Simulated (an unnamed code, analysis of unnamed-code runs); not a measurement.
# Na3BrO (Pm-3m), nudged elastic band: V_Na hop (4.5 Å) (q = 0), part 2 of 3

Wanted: path and barrier of a jump of Na in Na3BrO (Pm-3m) at charge 0. The case: V_Na hop (4.5 Å), in a cell of 60 host atoms with 1 Na taken out.

unnamed code; plane-wave PAW DFT, PBEsol; nudged elastic band between two relaxed defect structures.

So far: Set-up; Relaxation of the start point, charge 0; Relaxation of the end point, charge 0.

## (4) Nudged elastic band, charge 0

5 movable images are laid between the ends on a pair-potential path, which keeps atoms from colliding in the first guess. Each image feels the true force across the path and a spring force along it. The highest image is set to climb to the top of the path.

This step: plane-wave PAW DFT, PBEsol; nudged elastic band between two relaxed defect structures.

File q0_M1.neb/input.yaml:

```yaml
crystal:
  lattice:
    - [9.08406471, 4.54203236, 0.0]
    - [-9.08406471, 9.08406471, 0.0]
    - [0.0, 0.0, 9.08406471]
  atoms:
    - { symbol: Na, position: [0.16441588, 0.16143547, 0.25045279] }
    - { symbol: Na, position: [0.50023056, -4.057e-05, 0.25019716] }
    - { symbol: Na, position: [0.84808355, 0.33837768, 0.25026773] }
    - { symbol: Na, position: [0.18685881, 0.41206877, 0.25016306] }
    - { symbol: Na, position: [0.49516309, 0.25565152, 0.25010806] }
    - { symbol: Na, position: [0.83133489, 0.085318, 0.25026992] }
    - { symbol: Na, position: [0.00216485, 0.25090255, -0.00053178] }
    - { symbol: Na, position: [0.33494874, 0.08354815, 0.00019834] }
    - { symbol: Na, position: [0.65857085, 0.42041113, 0.0030193] }
    - { symbol: Br, position: [0.00037523, 7.919e-05, 0.00091285] }
    - { symbol: Br, position: [0.33147326, 0.32945079, -0.00490376] }
    - { symbol: Br, position: [0.6678174, 0.16646704, 0.00019734] }
    - { symbol: O, position: [0.00526779, 0.24991658, 0.25022868] }
    - { symbol: O, position: [0.33405218, 0.08329925, 0.25022394] }
    - { symbol: O, position: [0.67963325, 0.41059545, 0.25014957] }
    - { symbol: Na, position: [0.16773032, 0.1674411, 0.75024363] }
    - { symbol: Na, position: [0.50026014, -2.177e-05, 0.75027672] }
    - { symbol: Na, position: [0.83248825, 0.33434752, 0.75032129] }
    - { symbol: Na, position: [0.16601126, 0.41718006, 0.75046954] }
    - { symbol: Na, position: [0.50037149, 0.24967939, 0.75022808] }
    - { symbol: Na, position: [0.83267751, 0.08415047, 0.75023675] }
    - { symbol: Na, position: [0.00217248, 0.25108801, 0.50109713] }
    - { symbol: Na, position: [0.33509625, 0.0833888, 0.50025206] }
    - { symbol: Na, position: [0.65823266, 0.42050438, 0.49723035] }
    - { symbol: Br, position: [0.00033073, 6.32e-05, 0.49964612] }
    - { symbol: Br, position: [0.33111452, 0.32927168, 0.50552298] }
    - { symbol: Br, position: [0.66776347, 0.16611635, 0.50071055] }
    - { symbol: O, position: [-0.00056836, 0.25007853, 0.75031026] }
    - { symbol: O, position: [0.33367514, 0.0826843, 0.7502743] }
    - { symbol: O, position: [0.66527664, 0.41716551, 0.75007208] }
    - { symbol: Na, position: [0.15241998, 0.66167439, 0.25035669] }
    - { symbol: Na, position: [0.83610341, 0.83860893, 0.24989452] }
    - { symbol: Na, position: [0.16913769, 0.91470562, 0.25015282] }
    - { symbol: Na, position: [0.50540233, 0.74424148, 0.2502765] }
    - { symbol: Na, position: [0.81355328, 0.58799023, 0.25022745] }
    - { symbol: Na, position: [-0.0016183, 0.74893076, -0.00070163] }
    - { symbol: Na, position: [0.34207856, 0.57952862, 0.00320915] }
    - { symbol: Na, position: [0.66544512, 0.91657171, 0.0001758] }
    - { symbol: Br, position: [0.00010811, 0.49992948, -0.00170103] }
    - { symbol: Br, position: [0.33276384, 0.83376042, -0.0001619] }
    - { symbol: Br, position: [0.66932382, 0.67060496, -0.00500178] }
    - { symbol: O, position: [-0.00476526, 0.75015761, 0.25014556] }
    - { symbol: O, position: [0.32076873, 0.58940567, 0.25027802] }
    - { symbol: O, position: [0.66644532, 0.91664623, 0.25016172] }
    - { symbol: Na, position: [0.16797438, 0.66569168, 0.75002015] }
    - { symbol: Na, position: [0.50016137, 0.49993857, 0.75028096] }
    - { symbol: Na, position: [0.8328101, 0.83262064, 0.75024461] }
    - { symbol: Na, position: [0.1678033, 0.9158912, 0.75020226] }
    - { symbol: Na, position: [0.50018371, 0.75028252, 0.75028915] }
    - { symbol: Na, position: [0.83439458, 0.58285578, 0.75002677] }
    - { symbol: Na, position: [-0.00178559, 0.74922911, 0.50091233] }
    - { symbol: Na, position: [0.3418742, 0.57958132, 0.49738532] }
    - { symbol: Na, position: [0.6655689, 0.91643729, 0.50022032] }
    - { symbol: Br, position: [0.00020749, 0.49995817, 0.50230307] }
    - { symbol: Br, position: [0.33269621, 0.83357512, 0.50041504] }
    - { symbol: Br, position: [0.66906581, 0.6705079, 0.50528417] }
    - { symbol: O, position: [0.00103784, 0.74998769, 0.75007769] }
    - { symbol: O, position: [0.33514967, 0.58280049, 0.75030148] }
    - { symbol: O, position: [0.66688854, 0.91731543, 0.75018959] }
basis:
  ecutwfc: 420
  xc_grid: 2
hamiltonian:
  xc: pbesol
kpoints:
  mp_grid: { grid: [1, 1, 1], shift: [0.25, 0.25, 0.25] }
magnetization:
  spin_polarized: true
  initial_magnetization: 1
  spin_locking: { lock_magnetization: hard }
scf:
  occupations: { method: fixed }
  max_iter: 100
output:
  forces: true
neb:
  images: 5
  f_tol: 0.04
  climbing: true
  initial_path: idpp
  max_iterations: 45
  order_check: true
  final_atoms:
    - { symbol: Na, position: [0.166768, 0.16716265, 0.25025295] }
    - { symbol: Na, position: [0.50248465, 0.00571087, 0.25014982] }
[... 1 atom line left out ...]
    - { symbol: Na, position: [0.16189176, 0.42266939, 0.25024788] }
[... 26 atom lines left out ...]
    - { symbol: Na, position: [0.51479072, 0.50592147, 0.2503712] }
[... 2 atom lines left out ...]
    - { symbol: Na, position: [0.47933571, 0.75517615, 0.25024663] }
[... 2 atom lines left out ...]
    - { symbol: Na, position: [0.32507195, 0.587304, 0.0031105] }
[... 1 atom line left out ...]
    - { symbol: Br, position: [-0.00236506, 0.4966141, -0.00440676] }
    - { symbol: Br, position: [0.33589611, 0.837461, -0.0046175] }
    - { symbol: Br, position: [0.66670513, 0.66689797, -0.00240057] }
[... 1 atom line left out ...]
    - { symbol: O, position: [0.34595351, 0.57773652, 0.2501606] }
[... 8 atom lines left out ...]
    - { symbol: Na, position: [0.32474439, 0.58745941, 0.49720252] }
[... 1 atom line left out ...]
    - { symbol: Br, position: [-0.00263641, 0.49663392, 0.50500639] }
    - { symbol: Br, position: [0.33564575, 0.83751256, 0.5050757] }
    - { symbol: Br, position: [0.6665677, 0.66715164, 0.50290152] }
[... 2 atom lines left out ...]
    - { symbol: O, position: [0.66739988, 0.91709884, 0.75021169] }
```

Command:

```sh
$ dft run input.yaml --threads 32 --pin off --max-ram 84787MiB --backend cuda --events-out ev --progress --plain --runs-dir out --max-vram 78GiB
```

Numbers of over 12 decimals in the logs are rounded to 6 here.

What it wrote:

```text
Warning: neb: disabling space-group detection — the band's intermediate images generally break the endpoint symmetry, so the full k-mesh is solved, and no spatial operation symmetrises the density, ex [...]
[...]
Crystal: 59 atoms, lattice volume = 1124.429 Å³
Basis set: ecut = 420 eV, 22007 PW (Γ), exchange–correlation on 144×180×128 points (8 copies of the dense FFT grid, shifted against one another)
Bands: 295, of which v1, the nominal top of the filled ones, is band 236 counted from 1 (235 counted from 0)
[...]
SCF iter   2: F=—  HF=-91284.994698 eV  |F-HF|=—  |Δ(HF+E_count)|=    1.69e1  Δρ=2.59e-2 (↑2.03e-2 ↓2.59e-2)  dr2=3.10e1  dr2_m=5.66e-1  M=1.000 μB ∫|m|=1.071 μB  β_m=0.51  ethr=3.10e-3  ⟨swp⟩=2.0  Hψ [...]
[...]
SCF iter  26: F=-91272.908270 eV  HF=-91272.908270 eV  |F-HF|=6.11e-10  |Δ(HF+E_count)|=   1.25e-9  Δρ=3.10e-7 (↑1.67e-7 ↓3.10e-7)  dr2=2.72e-9  dr2_m=3.03e-10  M=1.000 μB ∫|m|=1.127 μB  ethr=1.32e-11 [...]
SCF 1 converged in 26 iterations: F = -91272.908270 eV  dr2 = 2.72e-9
[...]
SCF 12 converged in 25 iterations: F = -91271.972854 eV  dr2 = 4.09e-9
[...]
SCF 82 converged in 19 iterations: F = -91271.604946 eV  dr2 = 5.47e-9
[...]
SCF 92 converged in 5 iterations: F = -91270.585227 eV  dr2 = 1.24e-9
[...]
SCF 102 converged in 20 iterations: F = -91270.569861 eV  dr2 = 1.19e-9
[...]
SCF 222 converged in 22 iterations: F = -91271.172155 eV  dr2 = 1.95e-9
[...]
```

It took 2.9 min on 1 × NVIDIA GB200 with 32 threads of Arm Neoverse V2, shared host; peak memory 2.6 GiB; 11 min of CPU time.

Images along the path:

```
image  path (Å)  energy (eV)     Na31: x, y, z (Å)
    0     0.000       0.0000  -4.626, 6.703, 2.274
    1     1.450       0.6280  -4.286, 6.904, 1.307
    2     2.899       1.4900  -3.472, 7.092, 0.330
    3     4.349       2.2380  -2.832, 7.805, 0.184
    4     6.168       2.1780  -1.809, 7.896, 0.180
    5     7.988       1.2510  -0.603, 7.259, 1.055
    6     9.808       0.0000   0.081, 6.934, 2.274
```

Numbers from this step:

```yaml
free_energy: -91270.6702 eV
total_moment: 1 μB
integral_of_the_absolute_spin_density: 1.128 μB
spin_contamination: 0.005797
barrier_forward: 2.238 eV
barrier_backward: 2.238 eV
end_less_start: -2.03e-4 eV
hop_length: 4.712 Å
```

Track of the atom that was set to move:

```
image   x (Å)  y (Å)  z (Å)  nearest neighbour  distance (Å)
    0  -4.626  6.703  2.274                  O         2.188
    1  -4.286  6.904  1.307                  O         2.159
    2  -3.472  7.092   0.33                  O         2.204
    3  -2.832  7.805  0.184                  O         2.258
    4  -1.809  7.896   0.18                  O         2.264
    5  -0.603  7.259  1.055                  O          2.11
    6   0.081  6.934  2.274                  O         2.189
```

The band met its tolerance of 0.04 eV/Å after 33 iterations, with image 3 on top (the start counts as 0). Na31, which moves farthest between the ends, has 2 O at 2.19 to 2.23 Å nearest at the start and 2 O at 2.26 to 2.37 Å, 1 Na at 2.29 Å and 1 Br at 2.58 Å at the top. In at least one step between neighbouring images a covalent bond changes partner or an atom goes far. The images sample such a step coarsely, so the top may lie higher.

## (5) Single point at the start point, PBEsol, denser k-mesh

Three single points on a mesh of more k-points (start, top, end) test the sampling. The start is shown; top and end are run alike.

This step: plane-wave PAW DFT, PBEsol; single point of a defect supercell on a structure of the PBEsol path.

File q0_M1.start.mesh/input.yaml:

```yaml
crystal:
  lattice:
    - [9.08406471, 4.54203236, 0.0]
    - [-9.08406471, 9.08406471, 0.0]
    - [0.0, 0.0, 9.08406471]
  atoms:
    - { symbol: Na, position: [0.16441588, 0.16143547, 0.25045279] }
    - { symbol: Na, position: [0.50023056, -4.057e-05, 0.25019716] }
[... 1 atom line left out ...]
    - { symbol: Na, position: [0.18685881, 0.41206877, 0.25016306] }
[... 26 atom lines left out ...]
    - { symbol: Na, position: [0.15241998, 0.66167439, 0.25035669] }
[... 2 atom lines left out ...]
    - { symbol: Na, position: [0.50540233, 0.74424148, 0.2502765] }
[... 2 atom lines left out ...]
    - { symbol: Na, position: [0.34207856, 0.57952862, 0.00320915] }
[... 1 atom line left out ...]
    - { symbol: Br, position: [0.00010811, 0.49992948, -0.00170103] }
    - { symbol: Br, position: [0.33276384, 0.83376042, -0.0001619] }
    - { symbol: Br, position: [0.66932382, 0.67060496, -0.00500178] }
[... 1 atom line left out ...]
    - { symbol: O, position: [0.32076873, 0.58940567, 0.25027802] }
[... 8 atom lines left out ...]
    - { symbol: Na, position: [0.3418742, 0.57958132, 0.49738532] }
[... 1 atom line left out ...]
    - { symbol: Br, position: [0.00020749, 0.49995817, 0.50230307] }
    - { symbol: Br, position: [0.33269621, 0.83357512, 0.50041504] }
    - { symbol: Br, position: [0.66906581, 0.6705079, 0.50528417] }
[... 2 atom lines left out ...]
    - { symbol: O, position: [0.66688854, 0.91731543, 0.75018959] }
basis:
  ecutwfc: 420
  xc_grid: 2
hamiltonian:
  xc: pbesol
kpoints:
  mp_grid: { grid: [2, 2, 2], shift: [0.5, 0.5, 0.5] }
magnetization:
  spin_polarized: true
  initial_magnetization: 1
  spin_locking: { lock_magnetization: hard }
scf:
  occupations: { method: fixed }
  max_iter: 100
output:
  forces: true
  eigenvalues: true
checkpoint:
  write: "../q0_M1.start.mesh.run"
  compress: false
  write_wavefunctions: false
  write_every: 100000
```

What it wrote:

```text
[...]
Crystal: 59 atoms, lattice volume = 1124.429 Å³
Basis set: ecut = 420 eV, 22007 PW (Γ), exchange–correlation on 144×180×128 points (8 copies of the dense FFT grid, shifted against one another)
Bands: 295, of which v1, the nominal top of the filled ones, is band 236 counted from 1 (235 counted from 0)
[...]
SCF iter   1: F=—  HF=-91301.847342 eV  |F-HF|=—  |Δ(HF+E_count)|=         —  Δρ=3.91e-2 (↑3.47e-2 ↓3.91e-2)  dr2=6.76e1  dr2_m=3.58e-1  M=1.000 μB ∫|m|=1.049 μB  β_m=0.30  ethr=3.10e-3  ⟨swp⟩=5.0  Hψ [...]
[...]
SCF iter   2: F=—  HF=-91284.987912 eV  |F-HF|=—  |Δ(HF+E_count)|=    1.69e1  Δρ=2.57e-2 (↑2.03e-2 ↓2.57e-2)  dr2=3.08e1  dr2_m=5.41e-1  M=1.000 μB ∫|m|=1.065 μB  β_m=0.51  ethr=3.10e-3  ⟨swp⟩=2.4  Hψ [...]
[...]
SCF iter   5: F=—  HF=-91273.928411 eV  |F-HF|=—  |Δ(HF+E_count)|=   1.26e-2  Δρ=1.64e-2 (↑7.74e-3 ↓1.64e-2)  dr2=8.19e0  dr2_m=3.02e-1  M=1.000 μB ∫|m|=1.147 μB  β_m=0.49  ethr=1.12e-3  ⟨swp⟩=2.5  Hψ [...]
SCF iter   6: F=—  HF=-91273.108690 eV  |F-HF|=—  |Δ(HF+E_count)|=   8.20e-1  Δρ=1.57e-2 (↑1.71e-3 ↓1.57e-2)  dr2=4.72e0  dr2_m=6.55e-1  M=1.000 μB ∫|m|=1.194 μB  β_m=0.68  ethr=1.12e-3  ⟨swp⟩=2.0  Hψ [...]
[...]
SCF 1 converged in 28 iterations: F = -91272.882958 eV  dr2 = 5.92e-9
[...]
SCF converged after 28 iterations
[...]
```

Wall time 4.5 s (1 × NVIDIA GB200 with 32 threads); peak memory 1.4 GiB; 16 s of CPU time.

Read from the output:

```yaml
free_energy: -91272.8830 eV
total_moment: 1 μB
integral_of_the_absolute_spin_density: 1.117 μB
spin_contamination: 0.004126
```

## (6) Barrier from single points, PBEsol, denser k-mesh

Analysis of the runs above: barrier from PBEsol single points on the PBEsol path.

It gives:

```yaml
barrier_forward: 2.237 eV
barrier_backward: 2.237 eV
end_less_start: -2.07e-4 eV
```

This gives 2.237 eV against the band's 2.238 eV (backward 2.237 against 2.238 eV). This mesh holds only the band's own point and its sign variants, so it tests the average over those and no finer sampling.

## (7) Single point at the start point, r2SCAN

Three single points with a meta-GGA, at its higher cutoff of 500 eV, show what it does to the barrier on the path found. The start is shown; top and end are run alike.

This step: plane-wave PAW DFT, r2SCAN; single point of a defect supercell on a structure of the PBEsol path.

q0_M1.start.r2scan/input.yaml, as its differences from q0_M1.start.mesh/input.yaml of step 5:

```diff
@@ -31,8 +31,8 @@
 basis:
-  ecutwfc: 420
+  ecutwfc: 500
   xc_grid: 2
 hamiltonian:
-  xc: pbesol
+  xc: r2scan
 kpoints:
-  mp_grid: { grid: [2, 2, 2], shift: [0.5, 0.5, 0.5] }
+  mp_grid: { grid: [1, 1, 1], shift: [0.25, 0.25, 0.25] }
 magnetization:
@@ -48,3 +48,3 @@
 checkpoint:
-  write: "../q0_M1.start.mesh.run"
+  write: "../q0_M1.start.r2scan.run"
   compress: false
```

What it wrote:

```text
Warning: This run holds its total moment fixed (magnetization.spin_locking.lock_magnetization: hard) and mixes its density by anderson or broyden (scf.mixing.algorithm, typed or taken by auto). Slabs  [...]
[...]
Crystal: 59 atoms, lattice volume = 1124.429 Å³
Basis set: ecut = 500 eV, 28611 PW (Γ), exchange–correlation on 150×192×144 points (8 copies of the dense FFT grid, shifted against one another)
Bands: 295, of which v1, the nominal top of the filled ones, is band 236 counted from 1 (235 counted from 0)
[...]
k-points: 1
[...]
SCF iter   1: F=—  HF=-92524.173741 eV  |F-HF|=—  |Δ(HF+E_count)|=         —  Δρ=3.97e-2 (↑3.55e-2 ↓3.97e-2)  dr2=6.64e1  dr2_τ=2.14e-1  dr2_m=3.88e-1  M=1.000 μB ∫|m|=1.067 μB  β_m=1.20  ethr=3.10e-3 [...]
[...]
SCF iter   2: F=—  HF=-92509.186069 eV  |F-HF|=—  |Δ(HF+E_count)|=    1.50e1  Δρ=2.35e-2 (↑2.31e-2 ↓2.35e-2)  dr2=2.99e1  dr2_τ=2.42e-1  dr2_m=1.11e-1  M=1.000 μB ∫|m|=1.132 μB  β_m=1.20  ethr=3.10e-3 [...]
[...]
SCF 1 converged in 25 iterations: F = -92498.153801 eV  dr2 = 5.82e-9
[...]
SCF converged after 25 iterations
[...]
```

Run time: 3.1 s. Hardware: 1 × NVIDIA GB200 with 32 threads; peak memory 1.6 GiB.

This step gave:

```
free energy                           : -92498.1538 eV
total moment                          : 1 μB
integral of the absolute spin density : 1.165 μB
spin contamination                    : 0.009768
```

## (8) Barrier from single points, r2SCAN

Analysis of the runs above: barrier from r2SCAN single points on the PBEsol path.

It gives:

* barrier forward: 2.323 eV
* barrier backward: 2.323 eV
* end less start: -1.23e-4 eV

This gives 2.323 eV against the band's 2.238 eV.

(Part 2 of 3 ends here.)

[Logs are printed without paths, hosts, clocks, repeated set-up lines and the standing remarks that a program may print on its own settings, such as how far it seeks lower states.]

[Hosts, paths, dates, database ids (printed as entryN), source tags and the programs' standing remarks are cut or masked in the printed files.]
